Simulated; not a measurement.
# 2H-WSSe monolayer in a perpendicular field, part 2 of 3

Wanted: the out-of-plane response of the 2H-WSSe monolayer. A positive field points along +c.

Plane-wave DFT, PBE-D4, built-in PAW.

So far. Step 2 (Relaxing the slab): The lattice constant a goes from 3.250 to 3.218 Å.

## Step 3: Single point, field 0

A sawtooth potential applies the field, turning back in the middle of the vacuum. With the dipole correction the typed value is the field outside the slab. The induced dipole is small, so the SCF threshold is tight.

The cell differs from the one that the last finished run ended in (c 31.010 → 21.261 Å).

input.yaml reads:

```yaml
crystal:
  lattice:
    - [3.2184262271, 0.0, 0.0]
    - [-1.6092131135, 2.7872388729, 0.0]
    - [0.0, 0.0, 21.2606145928]
  atoms:
    - { symbol: Se, position: [0.3333333333, 0.6666666667, 0.4233179601] }
    - { symbol: W, position: [0.0, 0.0, 0.5041313069] }
    - { symbol: S, position: [0.3333333333, 0.6666666667, 0.5766820399] }
kpoints:
  mp_grid: { grid: [18, 18, 1] }
  band_path:
    path: [[0, 0, 0], [0.5, 0, 0], [0.33333333, 0.33333333, 0], [0, 0, 0]]
    npoints: 16
hamiltonian:
  xc: pbe
  dispersion: d4
scf:
  occupations: { method: fermi_dirac, width: 0.05 }
  convergence: { dr2_threshold: 1.0e-10 }
efield:
  axis: 3
  dipole_correction: true
  ramp_position: 0.97
  ramp_width: 0.06
  amplitude: 0
output:
  dos: { projected: true, e_range: [-6, 5] }
  bader: true
  write_potential: true
  write_density: true
  volumetric_format: npy
  elf: true
```

Launch:

```
$ dft run input.yaml --threads 2 --pin off --max-ram 3072MiB --backend cpu --events-out ev --progress --plain --runs-dir out
```

Numbers of over 12 decimals in the logs are rounded to 6 here.

Log:

```text
[...]
Crystal: 3 atoms, lattice volume = 190.719 Å³
Basis set: ecut = 420 eV, 3803 PW (Γ)
Bands: 22, of which v1, the nominal top of the filled ones, is band 18 counted from 1 (17 counted from 0)
Symmetry: 6 space group operations
[...]
k-points: 37 of 324 (time reversal used)
[...]
SCF iter   1: F=—  HF=-16759.099459 eV  |F-HF|=—  |Δ(HF+E_count)|=         —  Δρ=3.37e-3  dr2=1.05e-1  ethr=1.77e-3  p=-0.063 e·Å  D=-5.99e-2 V/Å  ΔV_dip=1.27 eV  dr2_dipole=2.80e-2  V_vac-E_F(+/−)=5.31/4.03 eV  ⟨swp⟩=8.9  Hψ=4618  notcnv=0
efield: sawtooth ramp at fractional position 0.9700 (set: `efield.ramp_position`, or a place that a band, a saddle search or an elastic batch's reference lends), width 0.0600; the density the first Hamiltonian is built on has a dipole p = -0.063 e·Å; the dipole correction subtracts the counter field D = -5.99e-2 V/Å, which shifts the + side's vacuum level by +1.27 eV against the − side's; the planar-averaged density in the ramp window peaks in size at 2.6e-5 e/Å³
[...]
SCF iter   2: F=—  HF=-16759.317890 eV  |F-HF|=—  |Δ(HF+E_count)|=   2.18e-1  Δρ=9.24e-3  dr2=1.98e0  ethr=2.93e-4  p=0.058 e·Å  D=5.53e-2 V/Å  ΔV_dip=-1.17 eV  dr2_dipole=5.29e-1  V_vac-E_F(+/−)=3.92/5.10 eV  ⟨swp⟩=4.8  Hψ=2103  notcnv=0  recentre
[...]
SCF iter  13: F=-16759.095636 eV  HF=-16759.095636 eV  |F-HF|=7.28e-12  |Δ(HF+E_count)|=  3.64e-12  Δρ=6.10e-8  dr2=4.12e-11  ethr=1.00e-12  p=-0.037 e·Å  D=-3.49e-2 V/Å  ΔV_dip=0.74 eV  dr2_dipole=1.24e-11  V_vac-E_F(+/−)=4.90/4.16 eV  ⟨swp⟩=1.0  Hψ=1817  notcnv=0
SCF 1 converged in 13 iterations: F = -16759.095636 eV  dr2 = 4.12e-11
[...]
NSCF: frozen V_eff on 49 k-points
efield: sawtooth ramp at fractional position 0.9700 (kept from the solve that this one continues, or follows in the run), width 0.0600; the density the first Hamiltonian is built on has a dipole p = -0.037 e·Å; the dipole correction subtracts the counter field D = -3.49e-2 V/Å, which shifts the + side's vacuum level by +0.74 eV against the − side's; the planar-averaged density in the ramp window peaks in size at 7.7e-6 e/Å³
WARN: The output density's exchange-correlation potential varies sharply where the density is thin. Do not read a vacuum level from v_tot or v_xc, or from such a field of the output density. On a cell that repeats whose density bears no net charge and no dipole along the vacuum's axis use v_es (v_loc + v_h of the components); under efield.dipole_correction with no amplitude use v_es + v_field, which holds any externa [...]
SCF converged after 13 iterations
Free energy (F): -16759.095636 eV
[...]
Internal energy: -16759.095636 eV  (E = F + TS)
E sigma→0 (E₀):  -16759.095636 eV
Fermi energy:    0.638341 eV
Dipole field:    D = -0.034917 V/Å  (p = -0.036802 e·Å, saw-weighted, corrected)
Work function:   Φ+ = 4.8996 eV   Φ− = 4.1572 eV
Levels:          The Fermi level and band energies are counted from a zero that moves with the ramp; work functions are not
[...]
--- Band table (eV; the first three rows and the last of 37) ---
  k-point 0: bands = [... 14 lower, -2.5404, -1.4337, -1.4337, -0.3824, 2.7591, 2.7591, 3.0028, 3.0028]
  k-point 1: bands = [... 14 lower, -2.5887, -1.5067, -1.4493, -0.3942, 2.6842, 2.7850, 2.8129, 2.9823]
  k-point 2: bands = [... 14 lower, -2.7387, -1.6853, -1.5113, -0.4576, 2.3352, 2.5880, 2.7403, 3.1422]
  k-point 36: bands = [... 14 lower, -4.0257, -3.5297, -2.6050, -0.2248, 1.5977, 2.8395, 3.6000, 5.1265]
--- Bader charges: 3 sites ---
  site symbol  charge [e]  shift [e]
     0     Se     -0.5302     0.0012
     1      W      1.2295     0.0037
     2      S     -0.6993     0.0024
  estimated error of the sums over rays = 4.3e-4 e
```

The job ended after 21 s (2 threads of Intel Xeon 6975P-C (Granite Rapids), shared host; peak memory 0.52 GiB; 37 s of CPU time).

The column dr2 measures how far the density is from self-consistency, as an energy; F and HF (Harris–Foulkes) agree once it is small.

Numbers from this step:

```yaml
dipole_along_the_normal: -0.03680 e·Å
gap_along_the_path: 1.795 eV
smallest_direct_gap_along_the_path: 1.823 eV
step_between_the_vacuum_levels: 0.7424 eV
ionisation_energy_upper_face: 5.763 eV
electron_affinity_upper_face: 3.968 eV
ionisation_energy_lower_face: 5.020 eV
gap_the_smaller_of_path_and_mesh: 1.795 eV
```

Running mean over a fixed 2.5 Å (it still follows the layers) of the planar mean; the ramp of the sawtooth is left out. Electron's electrostatic potential energy less the Fermi level against z:

| z (Å) | electron's electrostatic potential energy less the Fermi level (eV) |
| --- | --- |
| 2.95 | 4.16 |
| 3.40 | 4.16 |
| 3.84 | 4.16 |
| 4.13 | 4.16 |
| 4.58 | 4.16 |
| 5.02 | 4.15 |
| 5.46 | 4.15 |
| 5.91 | 4.13 |
| 6.20 | 4.08 |
| 6.64 | 3.88 |
| 7.09 | 3.10 |
| 7.53 | 1.51 |
| 7.97 | -0.287 |
| 8.42 | -2.14 |
| 8.71 | -3.39 |
| 9.15 | -5.97 |
| 9.60 | -8.98 |
| 10.04 | -10.7 |
| 10.48 | -11.1 |
| 10.78 | -11.4 |
| 11.22 | -11.6 |
| 11.66 | -10.5 |
| 12.11 | -7.16 |
| 12.55 | -3.86 |
| 12.85 | -2.27 |
| 13.29 | 0.0183 |
| 13.73 | 2.35 |
| 14.17 | 4.10 |
| 14.62 | 4.70 |
| 15.06 | 4.85 |
| 15.35 | 4.88 |
| 15.80 | 4.89 |
| 16.24 | 4.90 |
| 16.68 | 4.90 |
| 17.13 | 4.90 |
| 17.42 | 4.90 |
| 17.86 | 4.90 |
| 18.31 | 4.90 |

The density of states has structure finer than the step of the table below, so its rows give means over 0.2 eV, whole bins alone (the curve runs from -6 to 2.02 eV). Peaks (eV: height): -5.12: 7.64, -4.21: 5.10, -3.33: 4.55, -3.05: 5.32, -2.11: 5.29, 1.72: 6.69, 1.97: 5.19.

Density of states against energy, zero at the Fermi level of the run, which the smearing sets inside the gap; means over each step:

```csv
energy (eV),density of states (states/eV a cell)
-5.8,0.988
-5.6,0.900
-5.4,2.05
-5.2,3.64
-5.0,3.77
-4.8,0.788
-4.6,1.09
-4.4,2.48
-4.2,4.08
-4.0,2.80
-3.8,1.81
-3.6,1.63
-3.4,2.59
-3.2,1.41
-3.0,3.80
-2.8,3.21
-2.6,2.85
-2.4,2.90
-2.2,2.76
-2.0,1.08
-1.8,1.43
-1.6,3.18
-1.4,2.39
-1.2,1.71
-1.0,0.897
-0.8,0.0225
-0.6,0
-0.4,0
-0.2,0
0.0,0
0.2,0
0.4,0
0.6,0
0.8,0
1.0,1.51
1.2,2.98
1.4,2.50
1.6,2.13
1.8,4.65
```

Projected DOS per atom over height of the atomic layer and energy from the Fermi level. Layers: Se W S from below.

Ten even steps from '0' (0.00 states/eV) to '9' (2.85 states/eV), each cell a mean:
```
292
140
240
000
000
000
000
000
030
162
021
321
422
524
222
122
233
223
111
445
211
101
```
Columns: height of the atomic layer (Å) from 9 to 12.3 (not evenly spaced); rows upwards: energy from the Fermi level (eV) from -5.96 to 1.96.

The electronic bands at the labelled points (eV, zero at the Fermi level of the run, which the smearing sets inside the gap):

```csv
point,band 15,band 16,band 17,band 18,band 19,band 20,band 21,band 22
Γ,-3.18,-2.07,-2.07,-1.02,2.12,2.12,2.36,2.36
halfway,-3.43,-2.62,-2.41,-1.71,1.18,1.69,2.26,3.25
M,-4.06,-3.06,-1.81,-1.79,1.89,2.17,3.02,3.76
halfway,-4.25,-3.57,-3.05,-1.22,1.57,2.47,2.79,3.67
K,-4.66,-4.17,-3.24,-0.86,0.96,2.20,2.96,4.49
halfway,-4.19,-2.91,-2.30,-1.57,0.93,1.78,2.09,3.58
Γ,-3.18,-2.07,-2.07,-1.02,2.12,2.12,2.36,2.36
```

Electrostatic potential energy in the ca plane at fractional y = 0.667, with atoms of Se and S within 0.2 Å of it. With pseudopotentials it is smooth inside the atoms' cores, unlike the true potential.

Ten even steps from '0' (-27 eV) to '9' (5 eV), each cell a mean:
```
99999999999999999998887533578899999999999999
99999999999999999998887522578999999999999999
99999999999999999976567655677679999999999999
99999999999999999742225777741127999999999999
99999999999999999525533788600004899999999999
99999999999999999535632788600003899999999999
99999999999999999732324777730016999999999999
99999999999999999875467655676678999999999999
```
Columns run along c (16.0 Å, from fractional 0.09 to 0.84 of the cell; values clipped at the 3rd and 97th percentile), rows up along a (3.2 Å). Atoms in or near the plane, at fractional coordinates: Se at (0.42, 0.33), S at (0.58, 0.33).

Valence density in the ca plane at fractional y = 0.667, with atoms of Se and S within 0.2 Å of it. It is the smooth field of the valence electrons, not physical close to the nuclei.

Ten steps, logarithmic in the rise over the least value, from '0' (0 e/Å³) to '9' (26 e/Å³), each cell a mean:
```
00000000000000011112321110000000000000000000
00000000000000011112321110000000000000000000
00000000000001122212222221100000000000000000
00000000000012454321122333210000000000000000
00000000000013798421123323310000000000000000
00000000000013798421123323310000000000000000
00000000000012465321122333210000000000000000
00000000000001222212222222100000000000000000
```
Columns run along c (16.0 Å, from fractional 0.16 to 0.92 of the cell), rows up along a (3.2 Å). Atoms in or near the plane, at fractional coordinates: Se at (0.42, 0.33), S at (0.58, 0.33).

ELF in the ca plane at fractional y = 0.667, with atoms of Se and S within 0.2 Å of it. It is the smooth field of the valence electrons, not physical close to the nuclei.

Values, 5 rows by 16 columns, each cell a mean:
```
0.00 0.00 0.00 0.01 0.09 0.27 0.23 0.28 0.24 0.17 0.03 0.00 0.00 0.00 0.00 0.00
0.00 0.00 0.00 0.07 0.40 0.59 0.42 0.24 0.53 0.55 0.21 0.01 0.00 0.00 0.00 0.00
0.00 0.00 0.02 0.32 0.82 0.63 0.59 0.32 0.63 0.81 0.67 0.11 0.00 0.00 0.00 0.00
0.00 0.00 0.02 0.38 0.85 0.49 0.55 0.33 0.47 0.75 0.74 0.14 0.00 0.00 0.00 0.00
0.00 0.00 0.01 0.15 0.63 0.73 0.55 0.26 0.70 0.77 0.41 0.04 0.00 0.00 0.00 0.00
```
Columns run along c (16.0 Å, from fractional 0.16 to 0.92 of the cell), rows up along a (3.2 Å). Atoms in or near the plane, at fractional coordinates: Se at (0.42, 0.33), S at (0.58, 0.33).

The gap is 1.79 eV, with the valence edge 5.76 eV and the conduction edge 3.97 eV under the upper vacuum level. Spin-orbit coupling, left out in this run, matters for the bands of elements this heavy.

## Step 4: Atoms held, field 0.1 V/Å

input.yaml: that of step 3 with these lines changed.

```diff
@@ -25,6 +25,4 @@
   ramp_width: 0.06
-  amplitude: 0
+  amplitude: 0.1
 output:
-  dos: { projected: true, e_range: [-6, 5] }
-  bader: true
   write_potential: true
@@ -32,2 +30 @@
   volumetric_format: npy
-  elf: true
```

Log:

```text
[...]
Crystal: 3 atoms, lattice volume = 190.719 Å³
Basis set: ecut = 420 eV, 3803 PW (Γ)
Bands: 22, of which v1, the nominal top of the filled ones, is band 18 counted from 1 (17 counted from 0)
Symmetry: 6 space group operations
[...]
k-points: 37 of 324 (time reversal used)
[...]
--- Band table (eV; the first three rows and the last of 37) ---
  k-point 0: bands = [... 14 lower, -2.5526, -1.4407, -1.4407, -0.3811, 2.7574, 2.7574, 2.9925, 2.9925]
  k-point 1: bands = [... 14 lower, -2.5996, -1.5139, -1.4576, -0.3928, 2.6822, 2.7735, 2.8123, 2.9709]
  k-point 2: bands = [... 14 lower, -2.7415, -1.6933, -1.5221, -0.4563, 2.3220, 2.5881, 2.7356, 3.1350]
  k-point 36: bands = [... 14 lower, -4.0314, -3.5344, -2.6096, -0.2317, 1.5918, 2.8333, 3.5923, 5.1194]
[key lines of the parts left out:]
SCF converged after 14 iterations
Free energy (F): -16759.093284 eV
Fermi energy:    0.630476 eV
Dipole field:    D = -0.009709 V/Å  (p = -0.010233 e·Å, saw-weighted, corrected)
```

Run time: 12 s. Hardware: 2 threads; peak memory 0.5 GiB.

The dipole is -0.0102 e·Å, 0.0266 e·Å from its value without field, and the gap 1.791 eV.

## Step 5: Single point, field -0.1 V/Å

input.yaml: that of step 4 with these lines changed.

```diff
@@ -25,3 +25,3 @@
   ramp_width: 0.06
-  amplitude: 0.1
+  amplitude: -0.1
 output:
```

Log:

```text
[...]
Crystal: 3 atoms, lattice volume = 190.719 Å³
Basis set: ecut = 420 eV, 3803 PW (Γ)
Bands: 22, of which v1, the nominal top of the filled ones, is band 18 counted from 1 (17 counted from 0)
Symmetry: 6 space group operations
[...]
k-points: 37 of 324 (time reversal used)
[...]
--- Band table (eV; the first three rows and the last of 37) ---
  k-point 0: bands = [... 14 lower, -2.5293, -1.4276, -1.4276, -0.3845, 2.7598, 2.7598, 3.0123, 3.0123]
  k-point 1: bands = [... 14 lower, -2.5788, -1.5004, -1.4418, -0.3965, 2.6846, 2.7957, 2.8126, 2.9928]
  k-point 2: bands = [... 14 lower, -2.7369, -1.6783, -1.5015, -0.4597, 2.3465, 2.5872, 2.7439, 3.1486]
  k-point 36: bands = [... 14 lower, -4.0212, -3.5259, -2.6010, -0.2189, 1.6027, 2.8447, 3.6067, 5.1325]
[key lines of the parts left out:]
SCF converged after 14 iterations
Free energy (F): -16759.100643 eV
Fermi energy:    0.645209 eV
Dipole field:    D = -0.060117 V/Å  (p = -0.063362 e·Å, saw-weighted, corrected)
```

Elapsed: 11 s, on 2 threads; peak memory 0.52 GiB; 18 s of CPU time.

The dipole is -0.0634 e·Å, -0.0266 e·Å from its value without field, and the gap 1.798 eV.

## Step 6: Atoms held, field 0.2 V/Å

input.yaml: that of step 5 with these lines changed.

```diff
@@ -25,3 +25,3 @@
   ramp_width: 0.06
-  amplitude: -0.1
+  amplitude: 0.2
 output:
```

Log:

```text
[...]
Crystal: 3 atoms, lattice volume = 190.719 Å³
Basis set: ecut = 420 eV, 3803 PW (Γ)
Bands: 22, of which v1, the nominal top of the filled ones, is band 18 counted from 1 (17 counted from 0)
Symmetry: 6 space group operations
[...]
k-points: 37 of 324 (time reversal used)
[...]
--- Band table (eV; the first three rows and the last of 37) ---
  k-point 0: bands = [... 14 lower, -2.5659, -1.4486, -1.4486, -0.3806, 2.7548, 2.7548, 2.9815, 2.9815]
  k-point 1: bands = [... 14 lower, -2.6115, -1.5220, -1.4669, -0.3922, 2.6784, 2.7609, 2.8108, 2.9587]
  k-point 2: bands = [... 14 lower, -2.7452, -1.7021, -1.5339, -0.4558, 2.3067, 2.5873, 2.7300, 3.1270]
  k-point 36: bands = [... 14 lower, -4.0381, -3.5399, -2.6149, -0.2395, 1.5850, 2.8261, 3.5837, 5.1115]
[key lines of the parts left out:]
SCF converged after 14 iterations
Free energy (F): -16759.093591 eV
Fermi energy:    0.621616 eV
Dipole field:    D = 0.015518 V/Å  (p = 0.016355 e·Å, saw-weighted, corrected)
```

Elapsed: 11 s, on 2 threads; peak memory 0.52 GiB; 19 s of CPU time.

The dipole is 0.0164 e·Å, 0.0532 e·Å from its value without field, and the gap 1.787 eV.

## Step 7: Atoms held, field -0.2 V/Å

input.yaml: that of step 6 with these lines changed.

```diff
@@ -25,3 +25,3 @@
   ramp_width: 0.06
-  amplitude: 0.2
+  amplitude: -0.2
 output:
```

Log:

```text
[...]
Crystal: 3 atoms, lattice volume = 190.719 Å³
Basis set: ecut = 420 eV, 3803 PW (Γ)
Bands: 22, of which v1, the nominal top of the filled ones, is band 18 counted from 1 (17 counted from 0)
Symmetry: 6 space group operations
[...]
k-points: 37 of 324 (time reversal used)
[...]
--- Band table (eV; the first three rows and the last of 37) ---
  k-point 0: bands = [... 14 lower, -2.5192, -1.4224, -1.4224, -0.3875, 2.7595, 2.7595, 3.0210, 3.0210]
  k-point 1: bands = [... 14 lower, -2.5700, -1.4949, -1.4353, -0.3996, 2.6835, 2.8055, 2.8113, 3.0024]
  k-point 2: bands = [... 14 lower, -2.7360, -1.6722, -1.4927, -0.4626, 2.3559, 2.5857, 2.7466, 3.1544]
  k-point 36: bands = [... 14 lower, -4.0177, -3.5228, -2.5977, -0.2138, 1.6069, 2.8490, 3.6124, 5.1377]
[key lines of the parts left out:]
SCF converged after 14 iterations
Free energy (F): -16759.108307 eV
Fermi energy:    0.651085 eV
Dipole field:    D = -0.085316 V/Å  (p = -0.089922 e·Å, saw-weighted, corrected)
```

It took 11 s on 2 threads; peak memory 0.53 GiB; 19 s of CPU time.

The dipole is -0.0899 e·Å, -0.0531 e·Å from its value without field, and the gap 1.800 eV.

## Step 8: Atoms held, field 0.35 V/Å

input.yaml: that of step 7 with these lines changed.

```diff
@@ -25,4 +25,6 @@
   ramp_width: 0.06
-  amplitude: -0.2
+  amplitude: 0.35
 output:
+  dos: { projected: true, e_range: [-6, 5] }
+  bader: true
   write_potential: true
@@ -30 +32,2 @@
   volumetric_format: npy
+  elf: true
```

Log:

```text
[...]
Crystal: 3 atoms, lattice volume = 190.719 Å³
Basis set: ecut = 420 eV, 3803 PW (Γ)
Bands: 22, of which v1, the nominal top of the filled ones, is band 18 counted from 1 (17 counted from 0)
Symmetry: 6 space group operations
[...]
k-points: 37 of 324 (time reversal used)
[...]
k-point 2: bands = [... 14 lower, -2.7525, -1.7171, -1.5535, -0.4565, 2.2790, 2.5847, 2.7195, 3.1137]
  k-point 36: bands = [... 14 lower, -4.0504, -3.5496, -2.6241, -0.2528, 1.5730, 2.8135, 3.5688, 5.0977]
--- Bader charges: 3 sites ---
  site symbol  charge [e]  shift [e]
     0     Se     -0.5471     0.0012
     1      W      1.2304     0.0037
     2      S     -0.6833     0.0024
  estimated error of the sums over rays = 4.7e-4 e
[key lines of the parts left out:]
SCF converged after 14 iterations
Free energy (F): -16759.099039 eV
Fermi energy:    0.606420 eV
Dipole field:    D = 0.053415 V/Å  (p = 0.056298 e·Å, saw-weighted, corrected)
```

Wall time 21 s (2 threads); peak memory 0.52 GiB; 38 s of CPU time.

The dipole is 0.0563 e·Å, 0.0931 e·Å from its value without field, and the gap 1.781 eV.

## Step 9: Response, atoms held

This step: plane-wave DFT, PBE-D4, built-in PAW; response to a field along the normal, atoms held.

The dipoles give the slope, and the difference of two potentials shows where the field is screened.

This step gave:

- equivalent conductor thickness p/(ε₀AE): 5.358 Å
- distance between the outer atoms: 3.261 Å

Table of dipole of the cell by applied field:

| applied field (V/Å) | dipole of the cell (e·Å) |
| --- | --- |
| -0.200 | -0.0899 |
| -0.100 | -0.0634 |
| 0.000 | -0.0368 |
| 0.100 | -0.0102 |
| 0.200 | 0.0164 |
| 0.350 | 0.0563 |

Local field over the applied field, running mean. From the potentials at -0.1 and 0.1 V/Å; running mean over 2.5 Å. Local field over applied field against z:

z (Å), local field over applied field and a bar:
```
     4.13      0.999 ##############################
     4.43      0.999 ##############################
     4.87      0.996 ##############################
     5.17      0.993 ##############################
     5.61      0.982 #############################
     5.91      0.967 #############################
     6.20      0.942 ############################
     6.64      0.873 ##########################
     6.94      0.801 ########################
     7.23      0.711 #####################
     7.68      0.560 ################
     7.97      0.455 #############
     8.42      0.300 ########
     8.71      0.208 #####
     9.01      0.137 ###
     9.45      0.075 #
     9.74      0.056 #
    10.04      0.046 
    10.48      0.039 
    10.78      0.041 
    11.22      0.058 #
    11.52      0.073 #
    11.81      0.099 ##
    12.25      0.177 ####
    12.55      0.256 #######
    12.85      0.351 ##########
    13.29      0.507 ###############
    13.58      0.610 ##################
    14.03      0.756 ######################
    14.32      0.839 #########################
    14.62      0.901 ###########################
    15.06      0.957 #############################
    15.35      0.976 #############################
    15.65      0.987 ##############################
    16.09      0.995 ##############################
    16.39      0.997 ##############################
    16.83      0.999 ##############################
    17.13      1.000 ##############################
```

Electrons, planar mean, per unit field. The induced electron density by z:

| z (Å) | induced electron density (e/Å³ per V/Å) |
| --- | --- |
| 4.5 | 7.1e-6 |
| 5.0 | 2.2e-5 |
| 5.5 | 6.5e-5 |
| 6.0 | 1.9e-4 |
| 6.5 | 5.0e-4 |
| 7.0 | 0.00127 |
| 7.5 | 0.00269 |
| 8.0 | 0.00355 |
| 8.5 | 0.00155 |
| 9.0 | 8.4e-4 |
| 9.5 | 4.7e-4 |
| 10.0 | -7.8e-4 |
| 10.5 | -1.1e-4 |
| 11.0 | 3.2e-4 |
| 11.5 | 2.8e-4 |
| 12.0 | -9.4e-4 |
| 12.5 | -0.00104 |
| 13.0 | -0.00324 |
| 13.5 | -0.00312 |
| 14.0 | -0.00156 |
| 14.5 | -6.2e-4 |
| 15.0 | -2.3e-4 |
| 15.5 | -7.8e-5 |
| 16.0 | -2.6e-5 |
| 16.5 | -8.6e-6 |
| 17.0 | -2.7e-6 |

The smaller of the gaps on the path and on the k-mesh, counted as 0 under 0.03 eV. Table of gap by applied field:

```csv
applied field (V/Å),gap (eV)
-0.200,1.80
-0.100,1.80
0.000,1.79
0.100,1.79
0.200,1.79
0.350,1.78
```

By hand: between -0.1 and 0.1 V/Å the dipole changes by 0.05313 e·Å, a slope of 0.2656 e·Å²/V. A perfect conductor of thickness t has p = ε₀AEt, so t = 180.95 × 0.2656 / 8.971 = 5.36 Å (e/ε₀ = 180.95 V·Å, A in Å²).

The induced dipole is that of a conductor 5.36 Å thick.

(Part 2 of 3 ends here.)

[Logs are printed without paths, hosts, clocks, repeated set-up lines and the standing remarks that a program may print on its own settings, such as how far it seeks lower states.]

[Hosts, paths, dates, database ids (printed as entryN), source tags and the programs' standing remarks are cut or masked in the printed files.]

[Maps of the electrostatic potential energy from the program leave out the sawtooth potential of an applied field or a dipole correction, so their vacuum need not be flat; planar profiles and work functions include it.]

[The density of states shown here was stored with 400 of the rows of the run's finer table, so its peaks can read low, often by over a quarter, or be missed, and its means over a window can be off by a tenth or more.]
